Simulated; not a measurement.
## Dielectric response of CaF2 (110) films

Wanted: ε of fluorite CaF2 (110) by finite fields on slabs, and the band edges against the vacuum where run.

Calculated with an electronic-structure code; plane-wave DFT, PBEsol, built-in PAW.

## 1. Starting point

The cell holds 12 atoms: 4 Ca and 8 F. Cell: a = 3.861 Å, b = 5.460 Å, c = 23.791 Å, α = 90.0°, β = 90.0°, γ = 90.0°. It derives from CaF2 (fluorite CaF2). Vacuum lies along c.

## 2. Relaxing the slab, 12 atoms, units 4

The structure is relaxed first, because levels and dipoles at a surface follow the positions of the outer atoms.

input.yaml reads:

```yaml
crystal:
  lattice:
    - [3.86080303, 0.0, 0.0]
    - [0.0, 5.46, 0.0]
    - [0.0, 0.0, 23.7912045379]
  atoms:
    - { symbol: Ca, position: [0.5, 0.5, 0.3782910607] }
    - { symbol: F, position: [0.0, 0.75, 0.3782910607] }
    - { symbol: F, position: [0.0, 0.25, 0.3782910607] }
    - { symbol: Ca, position: [0.0, 0.0, 0.4594303536] }
    - { symbol: F, position: [0.5, 0.25, 0.4594303536] }
    - { symbol: F, position: [0.5, 0.75, 0.4594303536] }
    - { symbol: Ca, position: [0.5, 0.5, 0.5405696464] }
    - { symbol: F, position: [0.0, 0.75, 0.5405696464] }
    - { symbol: F, position: [0.0, 0.25, 0.5405696464] }
    - { symbol: Ca, position: [0.0, 0.0, 0.6217089393] }
    - { symbol: F, position: [0.5, 0.25, 0.6217089393] }
    - { symbol: F, position: [0.5, 0.75, 0.6217089393] }
kpoints:
  mp_grid: { grid: [8, 6, 1] }
hamiltonian:
  xc: pbesol
scf:
  occupations: { method: fixed }
  convergence: { dr2_threshold: 1.0e-09 }
efield:
  axis: 3
  dipole_correction: true
  ramp_position: 0.97
  ramp_width: 0.06
relax:
  f_tol: 0.003
  max_steps: 100
output:
  eigenvalues: true
  write_potential: true
  write_density: true
  volumetric_format: npy
```

Launch:

```console
dft run input.yaml --threads 4 --pin off --max-ram 12288MiB --backend cpu --events-out ev --progress --plain --runs-dir out
```

Numbers of over 12 decimals in the logs are rounded to 6 here.

The log of the run:

```text
Engine: dft, aarch64-unknown-linux-gnu
Pseudopotentials: kind: paw
Pseudopotential: Ca, paw, valence charge 10, recommended cutoff 420 eV (normal), Ca.paw
Pseudopotential: F, paw, valence charge 7, recommended cutoff 420 eV (normal), F.paw
Functional definition: PBEsol
  exchange = pbesol_x
  correlation = pbesol_c
Crystal: 12 atoms, lattice volume = 501.518 Å³
Basis set: ecut = 420 eV, 9829 PW (Γ), exchange–correlation on 54×80×320 points (8 copies of the dense FFT grid, shifted against one another)
Bands: 60, of which v1, the nominal top of the filled ones, is band 48 counted from 1 (47 counted from 0)
Symmetry: 4 space group operations
k-points: 20 of 48
Non-local potential: Ca, projectors of the file, l = 0: 3, l = 1: 2, l = 2: 2
Non-local potential: F, projectors of the file, l = 0: 2, l = 1: 2, l = 2: 1
PAW form: soft (Blöchl's): semilocal exchange-correlation on the pseudo side does not see the compensation charge
PAW frozen core: Ca, regenerated for the run's functional, and the local potential with it (the file was generated under x = pbe(κ = 0.804, μ = 0.219515), c = pbe(β = 0.066725))
PAW frozen core: F, regenerated for the run's functional, and the local potential with it (the file was generated under x = pbe(κ = 0.804, μ = 0.219515), c = pbe(β = 0.066725))
PAW one-centre angular grid: Ca, 110 points (default); XC on 64 Gauss nodes
PAW one-centre angular grid: F, 110 points (default); XC on 64 Gauss nodes
Initial density: superposition of atomic densities (neutral atoms: chi_scale 0, normalization atom), corrected by the library's trained network
Initial wavefunctions: pseudopotential atomic-orbital guess
Functional: x = pbesol(κ = 0.804, μ = 0.123457), c = pbesol(β = 0.046)
SCF iter   1: F=—  HF=-13601.477301 eV  |F-HF|=—  |Δ(HF+E_count)|=         —  Δρ=7.31e-3  dr2=1.70e-1  ethr=1.77e-3  p=0.000 e·Å  D=4.83e-14 V/Å  ΔV_dip=-0.00 eV  dr2_dipole=1.97e-10  V_vac-E_F(+/−)=5.90/5.90 eV  ⟨swp⟩=6.2  Hψ=4642  notcnv=0  defer=196
efield: sawtooth ramp at fractional position 0.9700 (set: `efield.ramp_position`, or a place that a band, a saddle search or an elastic batch's reference lends), width 0.0600; the density the first Hamiltonian is built on has a dipole p = 0.000 e·Å; the dipole correction subtracts the counter field D = 4.83e-14 V/Å, which shifts the + side's vacuum level by -0.00 eV against the − side's; the planar-averaged density in the ramp window peaks in size at 4.8e-7 e/Å³
preconditioner: auto → Resta (q_TF=auto, 2.071 Å⁻¹)  ε∞=1.8  [insulator: Δε(μ)=4.939 eV  Ē_g=16.890 eV  n_scr=78 (ndim 8)  ℏωp=15.6 eV  f_vac=0.653  ε∞_Penn≈1.8  vacuum switching on, ρ_ref=2.1e-2 e/Å³]
SCF iter   2: F=—  HF=-13601.435551 eV  |F-HF|=—  |Δ(HF+E_count)|=   4.17e-2  Δρ=2.43e-3  dr2=1.75e-2  ethr=1.77e-4  p=0.000 e·Å  D=3.24e-6 V/Å  ΔV_dip=-0.00 eV  dr2_dipole=1.20e-10  V_vac-E_F(+/−)=6.08/6.08 eV  ⟨swp⟩=2.1  Hψ=2314  notcnv=0  defer=200
density mixer auto → msr1: gapped (density of states about μ 0.00 of a free-electron gas's, 78 screened modes)
SCF iter   3: F=—  HF=-13601.431097 eV  |F-HF|=—  |Δ(HF+E_count)|=   4.45e-3  Δρ=5.16e-4  dr2=1.33e-3  ethr=1.82e-5  p=0.000 e·Å  D=1.21e-6 V/Å  ΔV_dip=-0.00 eV  dr2_dipole=9.95e-12  V_vac-E_F(+/−)=5.98/5.98 eV  ⟨swp⟩=3.1  Hψ=2028  notcnv=0  defer=200
SCF iter   4: F=—  HF=-13601.431293 eV  |F-HF|=—  |Δ(HF+E_count)|=   1.96e-4  Δρ=1.63e-4  dr2=8.23e-5  ethr=1.39e-6  p=-0.000 e·Å  D=-4.31e-7 V/Å  ΔV_dip=0.00 eV  dr2_dipole=5.88e-13  V_vac-E_F(+/−)=5.96/5.96 eV  ⟨swp⟩=3.0  Hψ=2009  notcnv=0  defer=200
SCF iter   5: F=—  HF=-13601.431330 eV  |F-HF|=—  |Δ(HF+E_count)|=   3.78e-5  Δρ=8.57e-5  dr2=2.08e-5  ethr=8.57e-8  p=-0.000 e·Å  D=-1.98e-7 V/Å  ΔV_dip=0.00 eV  dr2_dipole=2.06e-13  V_vac-E_F(+/−)=5.94/5.94 eV  ⟨swp⟩=2.0  Hψ=1942  notcnv=0  defer=200
SCF iter   6: F=—  HF=-13601.431322 eV  |F-HF|=—  |Δ(HF+E_count)|=   8.12e-6  Δρ=1.53e-5  dr2=7.76e-7  ethr=2.17e-8  p=-0.000 e·Å  D=-8.05e-8 V/Å  ΔV_dip=0.00 eV  dr2_dipole=5.69e-15  V_vac-E_F(+/−)=5.94/5.94 eV  ⟨swp⟩=2.0  Hψ=1988  notcnv=0  defer=200
SCF iter   7: F=—  HF=-13601.430983 eV  |F-HF|=—  |Δ(HF+E_count)|=   3.39e-4  Δρ=3.52e-6  dr2=3.59e-8  ethr=8.08e-10  p=-0.000 e·Å  D=-1.06e-7 V/Å  ΔV_dip=0.00 eV  dr2_dipole=1.57e-14  V_vac-E_F(+/−)=5.94/5.94 eV  ⟨swp⟩=2.0  Hψ=2083  notcnv=0  defer=198
SCF iter   8: F=—  HF=-13601.430983 eV  |F-HF|=—  |Δ(HF+E_count)|=   1.03e-7  Δρ=5.84e-7  dr2=1.29e-9  ethr=3.74e-11  p=-0.000 e·Å  D=-4.57e-8 V/Å  ΔV_dip=0.00 eV  dr2_dipole=7.87e-15  V_vac-E_F(+/−)=5.94/5.94 eV  ⟨swp⟩=2.0  Hψ=1774  notcnv=0  defer=198
iter 9 did not close the SCF: its close was put off until two iterations running show no level that it waits for move by more than its bar (scf_convergence_deferred on its scf_iter line)
SCF iter   9: F=-13601.430983 eV  HF=-13601.430983 eV  |F-HF|=8.37e-11  |Δ(HF+E_count)|=   2.81e-9  Δρ=1.25e-7  dr2=5.94e-11  ethr=1.04e-12  p=0.000 e·Å  D=7.38e-9 V/Å  ΔV_dip=-0.00 eV  dr2_dipole=4.82e-17  V_vac-E_F(+/−)=5.94/5.94 eV  ⟨swp⟩=33.0  Hψ=11355  notcnv=0
iter 10 did not close the SCF: its close was put off until two iterations running show no level that it waits for move by more than its bar (scf_convergence_deferred on its scf_iter line)
SCF iter  10: F=-13601.430983 eV  HF=-13601.430983 eV  |F-HF|=1.38e-10  |Δ(HF+E_count)|=  1.09e-10  Δρ=5.90e-8  dr2=1.10e-11  ethr=1.00e-12  p=0.000 e·Å  D=7.14e-9 V/Å  ΔV_dip=-0.00 eV  dr2_dipole=4.19e-15  V_vac-E_F(+/−)=5.94/5.94 eV  ⟨swp⟩=5.9  Hψ=6081  notcnv=0
SCF iter  11: F=-13601.430983 eV  HF=-13601.430983 eV  |F-HF|=3.46e-11  |Δ(HF+E_count)|=  8.00e-11  Δρ=3.50e-8  dr2=3.87e-12  ethr=1.00e-12  p=-0.000 e·Å  D=-5.64e-9 V/Å  ΔV_dip=0.00 eV  dr2_dipole=1.97e-15  V_vac-E_F(+/−)=5.94/5.94 eV  ⟨swp⟩=5.8  Hψ=5120  notcnv=0
SCF 1 converged in 11 iterations: F = -13601.430983 eV  dr2 = 3.87e-12
  greatest PAW one-centre occupation: 0.996 electrons in one spin orbital (limit 2), on the Ca atom at site 6 (counted from 0), in its partial waves of l = 0
relax step   1: F+E_penalty+E_count = -13601.43098302 eV  Δ(F+E_penalty+E_count) = +0.000e0 eV  max|allowed force component| = 1.429e0 eV/Å  Δτ_max = 0.0000 Å  (11 SCF iters, accepted)
Initial density: handed on by an earlier stage of this run
Initial wavefunctions: those handed on with the density
iter 1 solved again at ethr=2.92e-4 eV; its pass at ethr=3.10e-3 eV (dr2=2.81e-1 eV) is discarded
[...]
SCF iter   9: F=-13601.863507 eV  HF=-13601.863507 eV  |F-HF|=1.38e-10  |Δ(HF+E_count)|=   2.41e-9  Δρ=2.33e-7  dr2=1.70e-10  ethr=1.04e-12  p=-0.000 e·Å  D=-4.62e-9 V/Å  ΔV_dip=0.00 eV  dr2_dipole=1.40e-16  V_vac-E_F(+/−)=6.80/6.80 eV  ⟨swp⟩=20.9  Hψ=9288  notcnv=0
SCF 3 converged in 9 iterations: F = -13601.863507 eV  dr2 = 1.70e-10
relax step   3: F+E_penalty+E_count = -13601.86350656 eV  Δ(F+E_penalty+E_count) = -5.527e-2 eV  max|allowed force component| = 2.153e-1 eV/Å  Δτ_max = 0.0585 Å  (9 SCF iters, accepted)
[...]
relax step   4: F+E_penalty+E_count = -13601.87539986 eV  Δ(F+E_penalty+E_count) = -1.189e-2 eV  max|allowed force component| = 4.010e-2 eV/Å  Δτ_max = 0.0199 Å  (8 SCF iters, accepted)
[...]
relax step   5: F+E_penalty+E_count = -13601.86058430 eV  Δ(F+E_penalty+E_count) = +1.482e-2 eV  max|allowed force component| = 2.368e-1 eV/Å  Δτ_max = 0.0572 Å  (9 SCF iters, rejected (line search))
[...]
relax step   6: F+E_penalty+E_count = -13601.87606023 eV  Δ(F+E_penalty+E_count) = -6.604e-4 eV  max|allowed force component| = 3.566e-3 eV/Å  Δτ_max = 0.0100 Å  (10 SCF iters, accepted)
SCF iter   1: F=—  HF=-13601.876062 eV  |F-HF|=—  |Δ(HF+E_count)|=         —  Δρ=8.92e-6  dr2=1.59e-6  ethr=2.12e-9  p=0.000 e·Å  D=4.83e-8 V/Å  ΔV_dip=-0.00 eV  dr2_dipole=2.76e-13  V_vac-E_F(+/−)=6.86/6.86 eV  ⟨swp⟩=3.0  Hψ=2847  notcnv=0  defer=154
efield: sawtooth ramp at fractional position 0.9700 (set: `efield.ramp_position`, or a place that a band, a saddle search or an elastic batch's reference lends), width 0.0600; the density the first Hamiltonian is built on has a dipole p = 0.000 e·Å; the dipole correction subtracts the counter field D = 4.83e-8 V/Å, which shifts the + side's vacuum level by -0.00 eV against the − side's; the planar-averaged density in the ramp window peaks in size at 5.0e-8 e/Å³
preconditioner: auto → Resta (q_TF=auto, 2.071 Å⁻¹)  ε∞=1.8  [insulator: Δε(μ)=5.887 eV  Ē_g=17.322 eV  n_scr=78 (ndim 8)  ℏωp=15.6 eV  f_vac=0.661  ε∞_Penn≈1.8  vacuum switching on, ρ_ref=2.2e-2 e/Å³]
SCF iter   2: F=—  HF=-13601.876061 eV  |F-HF|=—  |Δ(HF+E_count)|=   4.88e-7  Δρ=5.13e-6  dr2=2.10e-7  ethr=1.66e-9  p=-0.000 e·Å  D=-8.11e-8 V/Å  ΔV_dip=0.00 eV  dr2_dipole=2.52e-14  V_vac-E_F(+/−)=6.86/6.86 eV  ⟨swp⟩=2.0  Hψ=1832  notcnv=0  defer=154  κ⁻¹=1.0e0(r=1)
density mixer auto → broyden: gapped, where msr1 would fit the directions that read negative (density of states about μ 0.00 of a free-electron gas's, 78 screened modes)
SCF iter   3: F=—  HF=-13601.876061 eV  |F-HF|=—  |Δ(HF+E_count)|=   4.55e-8  Δρ=2.16e-6  dr2=2.20e-8  ethr=2.19e-10  p=-0.000 e·Å  D=-1.34e-7 V/Å  ΔV_dip=0.00 eV  dr2_dipole=5.65e-15  V_vac-E_F(+/−)=6.86/6.86 eV  ⟨swp⟩=2.0  Hψ=1545  notcnv=0  defer=154  κ⁻¹=9.4e-2(r=2)
SCF iter   4: F=—  HF=-13601.876061 eV  |F-HF|=—  |Δ(HF+E_count)|=  1.95e-10  Δρ=1.03e-6  dr2=3.97e-9  ethr=2.29e-11  p=-0.000 e·Å  D=-1.57e-7 V/Å  ΔV_dip=0.00 eV  dr2_dipole=3.95e-16  V_vac-E_F(+/−)=6.86/6.86 eV  ⟨swp⟩=2.0  Hψ=1583  notcnv=0  defer=154  κ⁻¹=8.0e-3(r=3)
SCF iter   5: F=-13601.876061 eV  HF=-13601.876061 eV  |F-HF|=2.73e-10  |Δ(HF+E_count)|=   1.55e-9  Δρ=2.57e-7  dr2=1.85e-10  ethr=1.04e-12  p=-0.000 e·Å  D=-1.55e-7 V/Å  ΔV_dip=0.00 eV  dr2_dipole=1.07e-13  V_vac-E_F(+/−)=6.86/6.86 eV  ⟨swp⟩=12.2  Hψ=7812  notcnv=0
SCF 7 converged in 5 iterations: F = -13601.876061 eV  dr2 = 1.85e-10
relax step   7: F+E_penalty+E_count = -13601.87606142 eV  Δ(F+E_penalty+E_count) = -1.195e-6 eV  max|allowed force component| = 1.051e-3 eV/Å  Δτ_max = 0.0003 Å  (5 SCF iters, accepted)
WARN: The output density's exchange-correlation potential varies sharply where the density is thin. Do not read a vacuum level from v_tot or v_xc, or from such a field of the output density. On a cell that repeats whose density bears no net charge and no dipole along the vacuum's axis use v_es (v_loc + v_h of the components); under efield.dipole_correction with no amplitude use v_es + v_field, which holds any externa [...]
SCF converged after 5 iterations
Stability not checked: this state was not tested for a lower state beside it, because the mixer in use, unlike msr1, does not test its closes by its own steps (another_mixer; see scf.mixing.algorithm and scf.lower_state_search)
Free energy (F): -13601.876061 eV
Harris-Foulkes:  -13601.876061 eV  (|F-HF|=2.73e-10)
Internal energy: -13601.876061 eV  (E = F + TS)
E sigma→0 (E₀):  -13601.876061 eV
Fermi energy:    -3.445322 eV
Dipole field:    D = 0.000000 V/Å  (p = 0.000000 e·Å, saw-weighted, corrected)
Work function:   Φ+ = 6.8587 eV   Φ− = 6.8587 eV
Levels:          The Fermi level and band energies are counted from a zero that moves with the ramp; work functions are not
--- Per-component energies (eV) ---
  E_band       = -1432.203570
  E_kinetic    = 2766.972154
  E_local      = -82407.679505  (includes V_loc(G=0)·N_el)
  E_nonlocal   = 847.493744
  E_hartree    = 39823.181708
  E_xc         = -1177.623391
  E_vxc        = -1499.425141  (∫ρ·V_xc dr)
  E_paw        = -4896.511623  (= ΣΔE_a)
  E_vpaw       = -785.944281  (= ΣTr[D̂ρ^β])
  E_aug_tail   = 0.016229  (compensation charges beyond the density's cutoff)
  E_efield     = 0.000000  (sawtooth field / dipole correction)
  E_vefield    = 0.000000  (∫n·V_field dr)
  E_ewald      = 31441.459906
  E_core_change = 0.814718  (= ΣΔE_core)
  E_smearing   = -0.000000  (= −TS)
  E_closure    = 0.000000  (closes the sum)
  Σ components = -13601.876061   (vs F -13601.876061, Δ=0.00e0)
--- Forces (eV/Å), atoms counted from 1 ---
  atom   1  Ca     0.00000000     0.00000000     0.00105087
  atom   2  F      0.00000000     0.00004094    -0.00027420
  atom   3  F      0.00000000    -0.00004094    -0.00027420
  atom   4  Ca     0.00000000     0.00000000     0.00061291
  atom   5  F      0.00000000     0.00022277    -0.00048949
  atom   6  F      0.00000000    -0.00022277    -0.00048949
  atom   7  Ca     0.00000000     0.00000000    -0.00060976
  atom   8  F      0.00000000     0.00022327     0.00048728
  atom   9  F      0.00000000    -0.00022327     0.00048728
  atom  10  Ca     0.00000000     0.00000000    -0.00104916
  atom  11  F      0.00000000     0.00004088     0.00027412
  atom  12  F      0.00000000    -0.00004088     0.00027412
  max |Σ_I F_I| component: 3.02e-7 eV/Å
--- Band table (eV; the first three rows and the last of 20) ---
  k-point 0: bands = [... 44 lower, -4.1708, -4.1461, -3.4565, -3.4453, 2.4421, 2.6198, 3.5108, 4.1160, ... 8 higher]
  k-point 1: bands = [... 44 lower, -4.1849, -4.1600, -3.5985, -3.5884, 2.6019, 2.7466, 3.6619, 4.2302, ... 8 higher]
  k-point 2: bands = [... 44 lower, -4.1956, -4.1664, -3.9353, -3.9295, 3.0231, 3.0978, 4.0970, 4.3266, ... 8 higher]
  k-point 19: bands = [... 44 lower, -4.1398, -4.1398, -4.0740, -4.0740, 4.4483, 4.4483, 4.6306, 4.6306, ... 8 higher]
--- Relaxed structure (7 steps of the walk, 6 accepted, 0 SCFs on fresh bases) ---
  F+E_penalty+E_count = -13601.87606142 eV   max|allowed force component| = 1.051e-3 eV/Å
  atoms:
    - { symbol: Ca, position: [0.5, 0.500000, 0.388052] }
    - { symbol: F, position: [0, 0.735609, 0.379610] }
    - { symbol: F, position: [0, 0.264391, 0.379610] }
    - { symbol: Ca, position: [0, 2.1511947866775877e-19, 0.454729] }
    - { symbol: F, position: [0.5, 0.247420, 0.461436] }
    - { symbol: F, position: [0.5, 0.752580, 0.461436] }
    - { symbol: Ca, position: [0.5, 0.500000, 0.545271] }
    - { symbol: F, position: [0, 0.747420, 0.538564] }
    - { symbol: F, position: [0, 0.252580, 0.538564] }
    - { symbol: Ca, position: [0, 2.1511947866775877e-19, 0.611948] }
    - { symbol: F, position: [0.5, 0.235609, 0.620390] }
    - { symbol: F, position: [0.5, 0.764391, 0.620390] }
```

It took 1.7 min on 4 threads of Arm Neoverse V2, shared host; peak memory 1.2 GiB.

The steps of the relaxation:

| step | energy less that of the first step (eV) | largest force component (eV/Å) |
| --- | --- | --- |
| 1 | 0.0000 | 1.4286 |
| 2 | -0.3772 | 0.3993 |
| 3 | -0.4325 | 0.2153 |
| 4 | -0.4444 | 0.0401 |
| 5 | -0.4296 | 0.2368 |
| 6 | -0.4451 | 0.0036 |
| 7 | -0.4451 | 0.0011 |

Relaxation step 5 was tried and not accepted.

The run keeps the 4 symmetry operations that it works with, so distortions that break them were not tested.

The atoms that moved most (Å):

| atom | dx | dy | dz | length |
| --- | --- | --- | --- | --- |
| Ca10 | 0.000 | 0.000 | -0.232 | 0.232 |
| Ca1 | 0.000 | 0.000 | 0.232 | 0.232 |
| Ca4 | 0.000 | 0.000 | -0.112 | 0.112 |
| Ca7 | 0.000 | 0.000 | 0.112 | 0.112 |
| F2 | 0.000 | -0.079 | 0.031 | 0.085 |
| F3 | 0.000 | 0.079 | 0.031 | 0.085 |
| F12 | 0.000 | 0.079 | -0.031 | 0.085 |
| F11 | 0.000 | -0.079 | -0.031 | 0.085 |

This step gave:

```
gap on the k-mesh             : 5.887 eV
dipole along the normal       : 3.39e-7 e·Å
ionisation energy, upper face : 6.859 eV
electron affinity, upper face : 0.9713 eV
```

Running mean over 1.93 Å of the planar mean; the ramp of the sawtooth is left out. Electron's electrostatic potential energy less the highest filled level against z:

z (Å), electron's electrostatic potential energy less the highest filled level (eV) and a bar from the least value:
```
      3.0       6.86 ##############################
      3.5       6.86 ##############################
      4.0       6.86 ##############################
      4.5       6.86 ##############################
      5.0       6.86 ##############################
      5.5       6.86 ##############################
      6.0       6.86 ##############################
      6.5       6.84 ##############################
      7.0       6.79 ##############################
      7.5       6.40 ############################
      8.0       4.40 #####################
      8.5       1.48 ###########
      9.0      -0.12 ######
      9.5      -1.11 ##
     10.0      -1.72 
     10.5      -1.38 #
     11.0      -0.67 ####
     11.5      -0.19 #####
     12.0      -0.08 ######
     12.5      -0.34 #####
     13.0      -0.96 ###
     13.5      -1.63 
     14.0      -1.57 #
     14.5      -0.71 ####
     15.0       0.38 #######
     15.5       2.63 ###############
     16.0       5.48 #########################
     16.5       6.66 #############################
     17.0       6.82 ##############################
     17.5       6.85 ##############################
     18.0       6.86 ##############################
     18.5       6.86 ##############################
     19.0       6.86 ##############################
     19.5       6.86 ##############################
     20.0       6.86 ##############################
     20.5       6.86 ##############################
```

The relaxation took 7 steps and lowered the energy by 0.45 eV; the largest force on the free atoms ends at 0.0011 eV/Å.

The gap is 5.89 eV, with the valence edge 6.86 eV and the conduction edge 0.97 eV under the upper vacuum level.

(Continued in part 2 of 4.)

[Logs are printed without paths, hosts, clocks, repeated set-up lines and the standing remarks that a program may print on its own settings, such as how far it seeks lower states.]

[Hosts, paths, dates, database ids (printed as entryN), source tags and the programs' standing remarks are cut or masked in the printed files.]

[Maps of the electrostatic potential energy from the program leave out the sawtooth potential of an applied field or a dipole correction, so their vacuum need not be flat; planar profiles and work functions include it.]
